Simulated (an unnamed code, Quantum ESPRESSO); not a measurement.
# Complex bands of ZnSe, zinc blende type, lattice constant set to 5.766 Å, part 3 of 4

Wanted: the complex band structure of ZnSe, zinc blende type, lattice constant set to 5.766 Å, as for a tunnel barrier.

Quantum ESPRESSO 7.5; plane-wave DFT, LDA, GBRV ultrasoft pseudopotentials; cross-check by the unnamed code with PAW datasets.

So far. Step 2 (SCF with pw.x): The run needed 10 iterations to bring the estimated error under 1e-09 Ry.

**4. Complex bands with pwcond.x, with ewind = 6.0 and epsproj = 1e-07**

Level of this step: complex band structure by pwcond; plane-wave DFT, LDA, GBRV ultrasoft pseudopotentials (Quantum ESPRESSO).

How much does a setting matter? One run is repeated with a change.

The input, cbs.w.in:

```
&inputcond
  outdir = './out'
  prefixl = 'scf'
  band_file = 'cbs.w'
  ikind = 0
  ewind = 6.0
  epsproj = 1e-07
  nz1 = 7
  energy0 = 4.93
  denergy = -0.17
/
4
  0.00000000 0.00000000 1.00000000
  0.50000000 0.00000000 1.00000000
  0.50000000 0.50000000 1.00000000
  0.25000000 0.00000000 1.00000000
42
```

The run is started by

```bash
> OMP_NUM_THREADS=1 mpirun -n 2 pwcond.x -in cbs.w.in > cbs.w.out
```

Log:

```text
[banner, memory and clock lines left out]
Program PWCOND v.7.5 starts
[citation notice left out]

[...]
./out/scf.save/

     IMPORTANT: XC functional enforced from input :
     Exchange-correlation= PZ
                           (   1   1   0   0   0   0   0)
     Any further DFT definition will be discarded
     Please, verify this is what you really want

     Reading collected, re-writing distributed wavefunctions

===== INPUT FILE containing the left lead =====

     GEOMETRY:

     lattice parameter (alat)  =       7.7047  a.u.
     the volume                =     646.8305 (a.u.)^3
     the cross section         =      59.3632 (a.u.)^2
     l of the unit cell        =       1.4142 (alat)
     number of atoms/cell      =            4
     number of atomic types    =            2

     crystal axes: (cart. coord. in units of alat)
               a(1) = (  1.0000  0.0000  0.0000 )
               a(2) = (  0.0000  1.0000  0.0000 )
               a(3) = (  0.0000  0.0000  1.4142 )

   Cartesian axes

     site n.     atom                  positions (alat units)
          1        Zn     tau(  1)=(  0.0000  0.0000  1.4142  )
          2        Se     tau(  2)=(  0.5000  0.0000  0.3536  )
          3        Zn     tau(  3)=(  0.5000  0.5000  0.7071  )
          4        Se     tau(  4)=(  0.0000  0.5000  1.0607  )

     nr1s                      =           32
     nr2s                      =           32
     nr3s                      =           45
     nr1sx                     =           32
     nr2sx                     =           32
     nr3sx                     =           45
     nr1                       =           36
     nr2                       =           36
     nr3                       =           50
     nr1x                      =           36
     nr2x                      =           36
     nr3x                      =           50

 _______________________________
  Radii of nonlocal spheres:

     type       ibeta     ang. mom.          radius (alat units)
       Zn         1         0                    0.2362
       Zn         2         0                    0.2362
       Zn         3         1                    0.2362
       Zn         4         1                    0.2362
       Zn         5         2                    0.2362
       Zn         6         2                    0.2362
       Se         1         0                    0.2347
       Se         2         0                    0.2347
       Se         3         1                    0.2347
       Se         4         1                    0.2347
       Se         5         2                    0.2347
       Se         6         2                    0.2347
----- General information -----

----- Complex band structure calculation -----

     nrx                       =           32
     nry                       =           32
     nz1                       =            7

     energy0               =         4.9E+00
     denergy               =        -1.7E-01
     nenergy               =         42
     ecut2d                =         4.0E+01
     ewind                 =         6.0E+00
     epsproj               =         1.0E-07

     number of k_|| points=    4
                       cryst. coord.
        k(    1) = (   0.0000000   0.0000000), wk =   0.2500000
        k(    2) = (   0.5000000   0.0000000), wk =   0.2500000
        k(    3) = (   0.5000000   0.5000000), wk =   0.2500000
        k(    4) = (   0.2500000   0.0000000), wk =   0.2500000
----- Information about left lead -----

     nocros                   =           18
     noins                    =           54
     norb                     =           90
     norbf                    =           90
     nrz                      =           45

      iorb      type   ibeta   ang. mom.   m       position (alat)
        1        1       1        0        1   taunew(   1)=(  0.0000  0.0000  0.0000)
        2        1       2        0        1   taunew(   2)=(  0.0000  0.0000  0.0000)
[...]
90        1       6        2        5   taunew(  90)=(  0.0000  0.0000  1.4142)
 ngper, shell number =          185          28
 ngper, n2d =          185         185
---  E-Ef =    4.9300000  k =    0.0000000   0.0000000
---  ie =          1  ik =          1
 Nchannels of the left tip =            1
 Right moving states:
   k1(2pi/a)   k2(2pi/a)   E-Ef (eV)
  -0.2545358  -0.0000000   4.9300000
 Left moving states:
   k1(2pi/a)   k2(2pi/a)   E-Ef (eV)
   0.2545358  -0.0000000   4.9300000

---  E-Ef =    4.7600000  k =    0.0000000   0.0000000
---  ie =          2  ik =          1
 Nchannels of the left tip =            1
 Right moving states:
   k1(2pi/a)   k2(2pi/a)   E-Ef (eV)
  -0.2913465  -0.0000000   4.7600000
 Left moving states:
   k1(2pi/a)   k2(2pi/a)   E-Ef (eV)
   0.2913465  -0.0000000   4.7600000
[... further energies and points left out ...]
---  E-Ef =   -1.8700000  k =    0.2500000   0.0000000
---  ie =         41  ik =          4
 Nchannels of the left tip =            1
 Right moving states:
   k1(2pi/a)   k2(2pi/a)   E-Ef (eV)
   0.3472007   0.0000000  -1.8700000
 Left moving states:
   k1(2pi/a)   k2(2pi/a)   E-Ef (eV)
  -0.3472007   0.0000000  -1.8700000

---  E-Ef =   -2.0400000  k =    0.2500000   0.0000000
---  ie =         42  ik =          4
 Nchannels of the left tip =            1
 Right moving states:
   k1(2pi/a)   k2(2pi/a)   E-Ef (eV)
   0.3106414   0.0000000  -2.0400000
 Left moving states:
   k1(2pi/a)   k2(2pi/a)   E-Ef (eV)
  -0.3106414  -0.0000000  -2.0400000

[...]
```

Hardware: 2 MPI ranks of Intel Xeon Platinum 8559C (Emerald Rapids), shared host.

Beside the run it was changed from:

| quantity | this run | unchanged run | difference |
| --- | --- | --- | --- |
| peak of the smallest κ at the zone centre (Å⁻¹) | 0.06 | 0.06 | 0 |
| peak of the smallest κ at (1/2, 0) (Å⁻¹) | 0.224 | 0.224 | 0 |
| peak of the smallest κ at (1/2, 1/2) (Å⁻¹) | 0.375 | 0.375 | 0 |

The physical values in this table stay within 0.05 %.

**5. Complex bands with pwcond.x, with ewind, epsproj = [0.1, 0.1]**

Another try, with an input changed as a hurried user might.

The input, cbs.bad.in:

```
&inputcond
  outdir = './out'
  prefixl = 'scf'
  band_file = 'cbs.bad'
  ikind = 0
  ewind = 0.1
  epsproj = 0.1
  nz1 = 7
  energy0 = 4.93
  denergy = -0.17
/
4
  0.00000000 0.00000000 1.00000000
  0.50000000 0.00000000 1.00000000
  0.50000000 0.50000000 1.00000000
  0.25000000 0.00000000 1.00000000
42
```

The run is started by

```bash
> OMP_NUM_THREADS=1 mpirun -n 2 pwcond.x -in cbs.bad.in > cbs.bad.out
```

Log:

```text
[banner, memory and clock lines left out]
Program PWCOND v.7.5 starts
[citation notice left out]

[...]
./out/scf.save/

     IMPORTANT: XC functional enforced from input :
     Exchange-correlation= PZ
                           (   1   1   0   0   0   0   0)
     Any further DFT definition will be discarded
     Please, verify this is what you really want

     Reading collected, re-writing distributed wavefunctions

===== INPUT FILE containing the left lead =====

     GEOMETRY:

     lattice parameter (alat)  =       7.7047  a.u.
     the volume                =     646.8305 (a.u.)^3
     the cross section         =      59.3632 (a.u.)^2
     l of the unit cell        =       1.4142 (alat)
     number of atoms/cell      =            4
     number of atomic types    =            2

     crystal axes: (cart. coord. in units of alat)
               a(1) = (  1.0000  0.0000  0.0000 )
               a(2) = (  0.0000  1.0000  0.0000 )
               a(3) = (  0.0000  0.0000  1.4142 )

   Cartesian axes

     site n.     atom                  positions (alat units)
          1        Zn     tau(  1)=(  0.0000  0.0000  1.4142  )
          2        Se     tau(  2)=(  0.5000  0.0000  0.3536  )
          3        Zn     tau(  3)=(  0.5000  0.5000  0.7071  )
          4        Se     tau(  4)=(  0.0000  0.5000  1.0607  )

     nr1s                      =           32
     nr2s                      =           32
     nr3s                      =           45
     nr1sx                     =           32
     nr2sx                     =           32
     nr3sx                     =           45
     nr1                       =           36
     nr2                       =           36
     nr3                       =           50
     nr1x                      =           36
     nr2x                      =           36
     nr3x                      =           50

 _______________________________
  Radii of nonlocal spheres:

     type       ibeta     ang. mom.          radius (alat units)
       Zn         1         0                    0.2362
       Zn         2         0                    0.2362
       Zn         3         1                    0.2362
       Zn         4         1                    0.2362
       Zn         5         2                    0.2362
       Zn         6         2                    0.2362
       Se         1         0                    0.2347
       Se         2         0                    0.2347
       Se         3         1                    0.2347
       Se         4         1                    0.2347
       Se         5         2                    0.2347
       Se         6         2                    0.2347
----- General information -----

----- Complex band structure calculation -----

     nrx                       =           32
     nry                       =           32
     nz1                       =            7

     energy0               =         4.9E+00
     denergy               =        -1.7E-01
     nenergy               =         42
     ecut2d                =         4.0E+01
     ewind                 =         1.0E-01
     epsproj               =         1.0E-01

     number of k_|| points=    4
                       cryst. coord.
        k(    1) = (   0.0000000   0.0000000), wk =   0.2500000
        k(    2) = (   0.5000000   0.0000000), wk =   0.2500000
        k(    3) = (   0.5000000   0.5000000), wk =   0.2500000
        k(    4) = (   0.2500000   0.0000000), wk =   0.2500000
----- Information about left lead -----

     nocros                   =           18
     noins                    =           54
     norb                     =           90
     norbf                    =           90
     nrz                      =           45

      iorb      type   ibeta   ang. mom.   m       position (alat)
        1        1       1        0        1   taunew(   1)=(  0.0000  0.0000  0.0000)
        2        1       2        0        1   taunew(   2)=(  0.0000  0.0000  0.0000)
[...]
90        1       6        2        5   taunew(  90)=(  0.0000  0.0000  1.4142)
 ngper, shell number =          185          28
 ngper, n2d =          185          31
---  E-Ef =    4.9300000  k =    0.0000000   0.0000000
---  ie =          1  ik =          1
 Nchannels of the left tip =            1
 Right moving states:
   k1(2pi/a)   k2(2pi/a)   E-Ef (eV)
  -0.3060188   0.0000000   4.9300000
 Left moving states:
   k1(2pi/a)   k2(2pi/a)   E-Ef (eV)
   0.3060188   0.0000000   4.9300000

---  E-Ef =    4.7600000  k =    0.0000000   0.0000000
---  ie =          2  ik =          1
 Nchannels of the left tip =            1
 Right moving states:
   k1(2pi/a)   k2(2pi/a)   E-Ef (eV)
  -0.4042596   0.0000000   4.7600000
 Left moving states:
   k1(2pi/a)   k2(2pi/a)   E-Ef (eV)
   0.4042596   0.0000000   4.7600000
[... further energies and points left out ...]
---  E-Ef =   -1.8700000  k =    0.2500000   0.0000000
---  ie =         41  ik =          4
 Nchannels of the left tip =            2
 Right moving states:
   k1(2pi/a)   k2(2pi/a)   E-Ef (eV)
  -0.1110498   0.0000000  -1.8700000
   0.2776462  -0.0000000  -1.8700000
 Left moving states:
   k1(2pi/a)   k2(2pi/a)   E-Ef (eV)
   0.1110498   0.0000000  -1.8700000
  -0.2776462  -0.0000000  -1.8700000

---  E-Ef =   -2.0400000  k =    0.2500000   0.0000000
---  ie =         42  ik =          4
 Nchannels of the left tip =            0
 Right moving states:
   k1(2pi/a)   k2(2pi/a)   E-Ef (eV)
 Left moving states:
   k1(2pi/a)   k2(2pi/a)   E-Ef (eV)

[...]
```

The run finished, but its numbers are not taken as the system's. The fault: a window of plane waves far too small, with a loose projection threshold.

Beside the run it was changed from:

| quantity | this run | unchanged run | difference |
| --- | --- | --- | --- |
| peak of the smallest κ at the zone centre (Å⁻¹) | 0.218 | 0.06 | 0.16 |
| peak of the smallest κ at (1/2, 0) (Å⁻¹) | 0.212 | 0.224 | -0.012 |
| peak of the smallest κ at (1/2, 1/2) (Å⁻¹) | 0.272 | 0.375 | -0.10 |

The physical values in this table move by up to 2.6e+02 %.

(Continued in part 4 of 4.)

[Logs are printed without paths, hosts, clocks, repeated set-up lines and the standing remarks that a program may print on its own settings, such as how far it seeks lower states.]

[Hosts, paths, dates, database ids (printed as entryN), source tags and the programs' standing remarks are cut or masked in the printed files.]

[Maps of the electrostatic potential energy from the unnamed code leave out the sawtooth potential of an applied field or a dipole correction, so their vacuum need not be flat; planar profiles and work functions include it.]
